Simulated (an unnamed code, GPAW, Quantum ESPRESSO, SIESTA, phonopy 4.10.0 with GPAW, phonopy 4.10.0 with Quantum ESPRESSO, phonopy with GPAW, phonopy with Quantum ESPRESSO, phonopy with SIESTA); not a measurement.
# Ba3Al (Pm-3m): modes at Γ in several programs

Wanted: relaxed cell and Γ modes of Ba3Al (Pm-3m), from more than one program.

Calculated with Quantum ESPRESSO 7.5; DFT LDA, scalar-relativistic, plane waves, JTH PAW pseudopotentials (first level).

Report form: the programs' logs are mostly left out.

The structure was built from a prototype and need not be the compound's stable phase.

**1. Set-up**

Symmetry: Pm-3m, No. 221, cubic system. The conventional cell has a = 5.821 Å, b = 5.821 Å, c = 5.821 Å, α = 90.00°, β = 90.00°, γ = 90.00°. Al has 12 Ba at 4.12 Å nearest. Ba has 4 Al at 4.12 Å and 8 Ba at 4.12 Å nearest. Farther neighbours are not listed.

**2. A probe with smearing**

A cheap run with smearing and empty bands tells whether the crystal has a gap, which sets the smearing width and the k meshes later on.

This step: DFT LDA, scalar-relativistic, plane waves, PAW; PAW set soft_1 (unnamed code).

Input file input.yaml:

```yaml
crystal:
  lattice:
    - [5.82140328, 0.0, 0.0]
    - [0.0, 5.82140328, 0.0]
    - [0.0, 0.0, 5.82140328]
  atoms:
    - { symbol: Al, position: [0.0, 0.0, 0.0] }
    - { symbol: Ba, position: [0.0, 0.5, 0.5] }
    - { symbol: Ba, position: [0.5, 0.0, 0.5] }
    - { symbol: Ba, position: [0.5, 0.5, 0.0] }
kpoints:
  mp_grid: { grid: [4, 4, 4] }
hamiltonian:
  xc: lda
  pseudopotentials: { kind: paw, paw: { folder: soft_1 }, xc_functional: pbe }
scf:
  occupations: { method: gaussian, width: 0.1 }
output:
  forces: true
  stress: true
  eigenvalues: true
```

Started as:

```bash
dft run input.yaml --threads 4 --pin off --max-ram 9216MiB --backend cpu --events-out ev --progress --plain --runs-dir out
```

Wall time 1.4 s (4 threads of Arm Neoverse N1, shared host); peak memory 0.44 GiB; 4.7 s of CPU time.

Worked out from the results:

```yaml
pressure: -3.048 GPa
volume_per_atom: 49.32 Å³
gap_on_the_k_mesh: 0 eV
```

No gap opens on this mesh, so smearing is kept; the start stands at -3.0 GPa.

**3. The level's own cell, Quantum ESPRESSO LDA**

A level has its own equilibrium cell, which is sought here; levels that aren't relaxed below take the first one's cell. Plane waves with JTH PAW potentials: the basis doesn't move with the atoms and converges with the cutoff.

This step: DFT LDA, scalar-relativistic, plane waves, JTH PAW pseudopotentials (Quantum ESPRESSO 7.5).

Input file relax.py:

```python
import os
import numpy as np
from ase.io import read, write
from ase.calculators.espresso import Espresso, EspressoProfile
from ase.constraints import FixSymmetry
from ase.optimize import BFGS
from ase.filters import FrechetCellFilter

def calculator(label):
    return Espresso(profile=EspressoProfile(command='mpirun -n 4 pw.x -nk 4', pseudo_dir=os.path.abspath('pseudo')), directory=label,
                    pseudopotentials={'Al': 'Al.upf', 'Ba': 'Ba.upf'}, kpts=(8, 8, 8),
                    input_data=dict(ecutwfc=54.0, ecutrho=270.0, occupations='smearing', smearing='fd', degauss=0.00735, conv_thr=1e-10,
                                    mixing_beta=0.7, electron_maxstep=200, tprnfor=True, tstress=True, disk_io='none'))

atoms = read('POSCAR')
atoms.set_constraint(FixSymmetry(atoms, symprec=1e-3))
atoms.calc = calculator('relax')
opt = BFGS(FrechetCellFilter(atoms), trajectory='relax.traj')
if not opt.run(fmax=0.002, steps=80):
    raise RuntimeError('relaxation not converged')
print('cell', atoms.cell.cellpar().round(4), 'volume per atom', round(atoms.get_volume() / len(atoms), 4))
```

Input file POSCAR:

```
Al Ba
 1.0000000000000000
     5.8214032800000002    0.0000000000000000    0.0000000000000000
     0.0000000000000000    5.8214032800000002    0.0000000000000000
     0.0000000000000000    0.0000000000000000    5.8214032800000002
 Al  Ba 
   1   3
Direct
  0.0000000000000000  0.0000000000000000  0.0000000000000000
  0.0000000000000000  0.5000000000000000  0.5000000000000000
  0.5000000000000000  0.0000000000000000  0.5000000000000000
  0.5000000000000000  0.5000000000000000  0.0000000000000000
```

Started as:

```bash
python relax.py
```

Relaxation path:

```
step  energy less that of the first step (eV)  volume (Å³)
   1                                   0.0000       197.28
   2                                  -0.0314       195.47
   3                                  -0.3941       168.24
   4                                  -0.4455       151.58
   5                                  -0.4508       155.51
   6                                  -0.4508       155.21
```

| conventional cell, symmetrised | before | after | change |
| --- | --- | --- | --- |
| a (Å) | 5.821 | 5.374 | -7.7 % |
| b (Å) | 5.821 | 5.374 | -7.7 % |
| c (Å) | 5.821 | 5.374 | -7.7 % |
| volume (Å³/atom) | 49.32 | 38.80 | -21.3 % |

The relaxed structure:

```cif
data_structure
_symmetry_space_group_name_H-M 'P 1'
_symmetry_Int_Tables_number 1
_cell_length_a 5.3741
_cell_length_b 5.3741
_cell_length_c 5.3741
_cell_angle_alpha 90.000
_cell_angle_beta 90.000
_cell_angle_gamma 90.000
_cell_volume 155.21
loop_
_atom_site_label
_atom_site_type_symbol
_atom_site_fract_x
_atom_site_fract_y
_atom_site_fract_z
_atom_site_occupancy
Al1 Al 0.00000 0.00000 0.00000 1
Ba2 Ba 0.00000 0.50000 0.50000 1
Ba3 Ba 0.50000 0.00000 0.50000 1
Ba4 Ba 0.50000 0.50000 0.00000 1
```

Numbers from this step:

```
volume per atom : 38.80 Å³
```

The cutoff is raised for this step, since the stress converges more slowly than the forces and a low one would shrink the cell.

**4. Displaced cells, Quantum ESPRESSO LDA (own cell)**

At the zone centre all cells move alike, so single atoms of the unit cell are moved, by 0.02 Å along the few directions that symmetry leaves unlike.

Input file forces.py:

```python
import os
import numpy as np
from ase.io import read, write
from ase.calculators.espresso import Espresso, EspressoProfile
from glob import glob

def calculator(label):
    return Espresso(profile=EspressoProfile(command='mpirun -n 4 pw.x -nk 4', pseudo_dir=os.path.abspath('pseudo')), directory=label,
                    pseudopotentials={'Al': 'Al.upf', 'Ba': 'Ba.upf'}, kpts=(8, 8, 8),
                    input_data=dict(ecutwfc=40.0, ecutrho=200.0, occupations='smearing', smearing='fd', degauss=0.00735, conv_thr=1e-10,
                                    mixing_beta=0.7, electron_maxstep=200, tprnfor=True, tstress=False, disk_io='none'))

forces = []
for name in sorted(glob('POSCAR-*')):
    atoms = read(name, format='vasp')
    atoms.calc = calculator(name.replace('POSCAR', 'disp'))
    forces.append(atoms.get_forces())
    print(name, 'energy', round(atoms.get_potential_energy(), 6), 'eV  largest force', round(float(abs(forces[-1]).max()), 5), 'eV/A', flush=True)
np.save('forces.npy', np.array(forces))
```

Input file POSCAR:

```
Al Ba
 1.0000000000000000
     5.3741367000000002    0.0000000000000000    0.0000000000000000
     0.0000000000000000    5.3741367000000002    0.0000000000000000
     0.0000000000000000    0.0000000000000000    5.3741367000000002
 Al  Ba 
   1   3
Direct
  0.0000000000000000  0.0000000000000000  0.0000000000000000
  0.0000000000000000  0.5000000000000000  0.5000000000000000
  0.5000000000000000  0.0000000000000000  0.5000000000000000
  0.5000000000000000  0.5000000000000000  0.0000000000000000
```

Input file displace.py:

```python
import phonopy
from phonopy.interface.calculator import read_crystal_structure, write_supercells_with_displacements

cell, info = read_crystal_structure('POSCAR', interface_mode='vasp')
ph = phonopy.Phonopy(cell, supercell_matrix=[1, 1, 1], primitive_matrix='P')
ph.generate_displacements(distance=0.02)
write_supercells_with_displacements('vasp', ph.supercell, ph.supercells_with_displacements)
ph.save('phonopy_disp.yaml')
print(len(ph.supercells_with_displacements), 'displaced supercells of', len(ph.supercell), 'atoms')
```

Started as:

```bash
python displace.py
python forces.py
```

The largest force components lie between 0.017 and 0.036 eV/Å. The forces are taken at 40 Ry, well under the cutoff of the relaxation, so they carry a larger basis error.

**5. From forces to phonons, Quantum ESPRESSO LDA (own cell)**

Forces over shifts give the constants, symmetry fills in the rest, and the drift of the forces is removed so that the acoustic modes vanish at Γ.

Input file phonons.py:

```python
import numpy as np
import phonopy

ph = phonopy.load('phonopy_disp.yaml', produce_fc=False, is_nac=False)
f = np.load('forces.npy')
ph.forces = f - f.mean(axis=1, keepdims=True)
ph.produce_force_constants()
ph.symmetrize_force_constants()
ph.run_qpoints([[0, 0, 0]])
print('THz', np.round(ph.qpoints.frequencies[0], 3))
ph.set_irreps([0, 0, 0], degeneracy_tolerance=0.05)
ph.show_irreps()
```

Started as:

```bash
python phonons.py
```

Worked out from the results:

```yaml
highest_optical_zone_centre_mode_no_lo_to_term: 96.81 cm⁻¹
lowest_optical_zone_centre_mode: -12.97 cm⁻¹
```

No LO-TO term; unit eigenvectors of the mass-weighted matrix. The modes at Γ (shares of kinetic energy by element, %) (negative means imaginary):

```
mode  frequency (cm⁻¹)  symmetry  Al %  Ba %
   1             -13.0       T2u     0   100
   2             -13.0       T2u     0   100
   3             -13.0       T2u     0   100
   4               0.0       T1u     6    94
   5               0.0       T1u     6    94
   6               0.0       T1u     6    94
   7              85.8       T1u     3    97
   8              85.8       T1u     3    97
   9              85.8       T1u     3    97
  10              96.8       T1u    91     9
  11              96.8       T1u    91     9
  12              96.8       T1u    91     9
```

Displacements in mode 2 (-13.0 cm⁻¹), the largest set to 1:
```
Al1  0.00  0.00  0.00
Ba2  0.00 -0.30 -1.00
Ba3 -0.31  0.00  1.00
Ba4  0.31  0.30  0.00
```

Displacements in mode 8 (85.8 cm⁻¹), the largest set to 1:
```
Al1  0.02  0.02 -0.44
Ba2 -0.06  0.03 -0.46
Ba3  0.03 -0.06 -0.46
Ba4  0.03  0.03  1.00
```

The lowest optical mode at Γ is imaginary, 13i cm⁻¹.

**6. Relaxing the cell, GPAW LDA**

A level has its own equilibrium cell, which is sought here; levels that aren't relaxed below take the first one's cell. Plane waves don't move with the atoms and converge with the cutoff; the PAW setups add fixed atomic parts.

This step: DFT LDA, scalar-relativistic, plane waves, GPAW PAW setups (GPAW 26.7.0).

Input file relax.py:

```python
import os
import numpy as np
from ase.io import read, write
from gpaw import GPAW, PW, FermiDirac
from ase.constraints import FixSymmetry
from ase.optimize import BFGS
from ase.filters import FrechetCellFilter

def calculator(label):
    return GPAW(mode=PW(650), xc='LDA', kpts={'size': (8, 8, 8), 'gamma': True}, occupations=FermiDirac(0.1),
                convergence={'forces': 1e-4, 'density': 1e-7}, maxiter=200, txt=label + '.txt')

atoms = read('POSCAR')
atoms.set_constraint(FixSymmetry(atoms, symprec=1e-3))
atoms.calc = calculator('relax')
opt = BFGS(FrechetCellFilter(atoms), trajectory='relax.traj')
if not opt.run(fmax=0.002, steps=80):
    raise RuntimeError('relaxation not converged')
print('cell', atoms.cell.cellpar().round(4), 'volume per atom', round(atoms.get_volume() / len(atoms), 4))
```

POSCAR is that of step 4.

Started as:

```bash
mpirun -n 4 gpaw python relax.py
```

Little changed from the start: no atom moved by 0.005 Å and no cell edge by 0.1 %.

Worked out from the results:

```
volume per atom : 38.86 Å³
```

Its volume is 0.1 % above that of the first level. The cutoff is raised for this step, since the stress converges more slowly than the forces and a low one would shrink the cell.

**7. Forces on displaced atoms, GPAW LDA (own cell)**

Input file forces.py:

```python
import os
import numpy as np
from ase.io import read, write
from gpaw import GPAW, PW, FermiDirac
from glob import glob
from ase.parallel import parprint, world

def calculator(label):
    return GPAW(mode=PW(600), xc='LDA', kpts={'size': (8, 8, 8), 'gamma': True}, occupations=FermiDirac(0.1),
                convergence={'forces': 1e-4, 'density': 1e-7}, maxiter=200, txt=label + '.txt')

forces = []
for name in sorted(glob('POSCAR-*')):
    atoms = read(name, format='vasp')
    atoms.calc = calculator(name.replace('POSCAR', 'disp'))
    forces.append(atoms.get_forces())
    parprint(name, 'energy', round(atoms.get_potential_energy(), 6), 'eV  largest force', round(float(abs(forces[-1]).max()), 5), 'eV/A', flush=True)
if world.rank == 0:
    np.save('forces.npy', np.array(forces))
```

Input file POSCAR:

```
Al Ba
 1.0000000000000000
     5.3765374000000001    0.0000000000000000    0.0000000000000000
     0.0000000000000000    5.3765374000000001    0.0000000000000000
     0.0000000000000000    0.0000000000000000    5.3765374000000001
 Al  Ba 
   1   3
Direct
  0.0000000000000000  0.0000000000000000  0.0000000000000000
  0.0000000000000000  0.5000000000000000  0.5000000000000000
  0.5000000000000000  0.0000000000000000  0.5000000000000000
  0.5000000000000000  0.5000000000000000  0.0000000000000000
```

displace.py is that of step 4.

Started as:

```bash
python displace.py
mpirun -n 4 gpaw python forces.py
```

Worked out from the results:

```yaml
net_force_left_over_by_displaced_cell: 0, 0 eV/Å
```

The largest force components lie between 0.017 and 0.035 eV/Å.

**8. From forces to phonons, GPAW LDA (own cell)**

phonons.py is that of step 5.

Started as:

```bash
python phonons.py
```

Numbers from this step:

```
highest optical zone-centre mode (no LO-TO term) : 96.21 cm⁻¹
lowest optical zone-centre mode                  : -14.66 cm⁻¹
```

No LO-TO term; unit eigenvectors of the mass-weighted matrix. The modes at Γ (shares of kinetic energy by element, %) (negative means imaginary):

```
mode  frequency (cm⁻¹)  symmetry  Al %  Ba %
   1             -14.7       T2u     0   100
   2             -14.7       T2u     0   100
   3             -14.7       T2u     0   100
   4               0.0       T1u     6    94
   5               0.0       T1u     6    94
   6               0.0       T1u     6    94
   7              85.1       T1u     2    98
   8              85.1       T1u     2    98
   9              85.1       T1u     2    98
  10              96.2       T1u    91     9
  11              96.2       T1u    91     9
  12              96.2       T1u    91     9
```

Displacements in mode 1 (-14.7 cm⁻¹), the largest set to 1:
```
Al1  0.00  0.00  0.00
Ba2  0.00  0.12 -1.00
Ba3 -0.13  0.00  1.00
Ba4  0.13 -0.12  0.00
```

Displacements in mode 11 (96.2 cm⁻¹), the largest set to 1:
```
Al1  0.00 -0.12  1.00
Ba2  0.00  0.01 -0.10
Ba3  0.00  0.00 -0.10
Ba4  0.00  0.01  0.00
```

The highest optical mode goes from 96.8 cm⁻¹ in the first level to 96.2 cm⁻¹, in a cell 0.1 % larger.

**9. Side by side: Quantum ESPRESSO LDA JTH PAW 40 (own cell) and GPAW LDA 600 (own cell)**

Modes are matched by rank at each shared wavevector, so modes of unlike symmetry can be paired where their order differs.

Worked out from the results:

```
root-mean-square difference : 1.11 cm⁻¹
largest difference          : 1.69 cm⁻¹
```

Mode numbers are those of the first run; the acoustic modes at Γ are left out. Frequencies side by side, by row:

```csv
q (reciprocal lattice),mode,Quantum ESPRESSO LDA JTH PAW 40 (own cell) (cm⁻¹),GPAW LDA 600 (own cell) (cm⁻¹)
0 0 0,1,-12.97,-14.66
0 0 0,2,-12.97,-14.66
0 0 0,3,-12.97,-14.66
0 0 0,7,85.75,85.06
0 0 0,8,85.75,85.06
0 0 0,9,85.75,85.06
0 0 0,10,96.81,96.21
0 0 0,11,96.81,96.21
0 0 0,12,96.81,96.21
```

The largest difference on the solved modes is 1.69 cm⁻¹, 1.7 % of the first level's highest frequency.

(Part 1 of 2 ends here.)

[Host names and launcher messages were left out of these logs when they were recorded.]

[Logs are printed without paths, hosts, clocks, repeated set-up lines and the standing remarks that a program may print on its own settings, such as how far it seeks lower states.]

[Hosts, paths, dates, database ids (printed as entryN), source tags and the programs' standing remarks are cut or masked in the printed files.]
